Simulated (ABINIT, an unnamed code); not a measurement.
Li3SI (Pm-3m): from the cell to the phonon bands. Symmetry: Pm-3m, No. 221, cubic system. The conventional cell has a = 4.611 Å, b = 4.611 Å, c = 4.611 Å, α = 90.00°, β = 90.00°, γ = 90.00°. Nearest to I lie 12 Li at 3.26 Å. Nearest to S lie 6 Li at 2.31 Å. Nearest to Li lie 2 S at 2.31 Å and 4 I at 3.26 Å and 8 Li at 3.26 Å. Farther neighbours and most contacts between anions are not listed. The calculation used DFT LDA, scalar-relativistic, plane waves, PseudoDojo norm-conserving pseudopotentials in ABINIT 10.8.3, with cutoff 33 Ha, 4×4×4 k-mesh, nonlocal form spherical harmonics, fixed occupations, tolvrs 1.00e-10, 2×2×2 q-mesh in one of its runs. The space group after relaxation is Pm-3m, the volume per atom is 19.6 Å³ and the highest optical zone-centre mode (no LO-TO term) is 524.6 cm⁻¹. The lowest optical zone-centre mode is -46.1 cm⁻¹, the mean high-frequency dielectric constant is 4.56 and the largest Born charge in size (third of the trace) is 2.07 e. The q mesh is 2×2×2. The lowest mode on the q mesh (acoustic ones at the zone centre apart) is -128.4 cm⁻¹. For “imaginary modes on the q mesh” the answer is yes. Li3SI (Pm-3m) is unstable: a mode solved on the 2×2×2 mesh is imaginary, 128i cm⁻¹; its spectrum reaches 560 cm⁻¹. At the LDA level the optical modes of Li3SI (Pm-3m) at the zone centre (no LO-TO term) run from 46i to 525 cm⁻¹, so the structure is a saddle point, with 6 modes beyond 10i cm⁻¹ there. The structure was built from a prototype and need not be the compound's stable phase. The program's warnings: ASR/=0 not allowed with q/=0 => ASR reset to 0 locally 
. The most unstable solved mode lies at q = (0.5, 0.5, 0.5), on the zone boundary, so the distortion that it points to doubles the cell. These are harmonic frequencies at zero temperature: anharmonic shifts and linewidths and thermal expansion are left out. Spin-orbit coupling is left out, which can matter for the heavy elements here.

```xyz
5
Lattice="4.6106 0.0000 0.0000 0.0000 4.6106 0.0000 0.0000 0.0000 4.6106" Properties=species:S:1:pos:R:3 pbc="T T T"
I     0.0000    0.0000    0.0000
S     2.3053    2.3053    2.3053
Li    2.3053    2.3053    0.0000
Li    2.3053    0.0000    2.3053
Li    0.0000    2.3053    2.3053
```

Measured cost of this study's runs, whether or not they are used above (LDA, Li3SI, 5 atoms, k-mesh 4×4×4), on shared hosts:

| program | run | cutoff | hardware | runs | wall time |
| --- | --- | --- | --- | --- | --- |
| unnamed code | SCF | 898 eV | 4 threads of Arm Neoverse V1 | 1 | 0.92 s |
| unnamed code | cell relaxation | 898 eV | 4 threads of Arm Neoverse V1 | 2 | 1.7 to 8 s each |

Each time is that of one step. Some steps read the files of earlier runs, which need not all be listed here.

[Host names and launcher messages were left out of these logs when they were recorded.]

[Logs are printed without paths, hosts, clocks, repeated set-up lines and the standing remarks that a program may print on its own settings, such as how far it seeks lower states.]

[Hosts, paths, dates, database ids (printed as entryN), source tags and the programs' standing remarks are cut or masked in the printed files.]
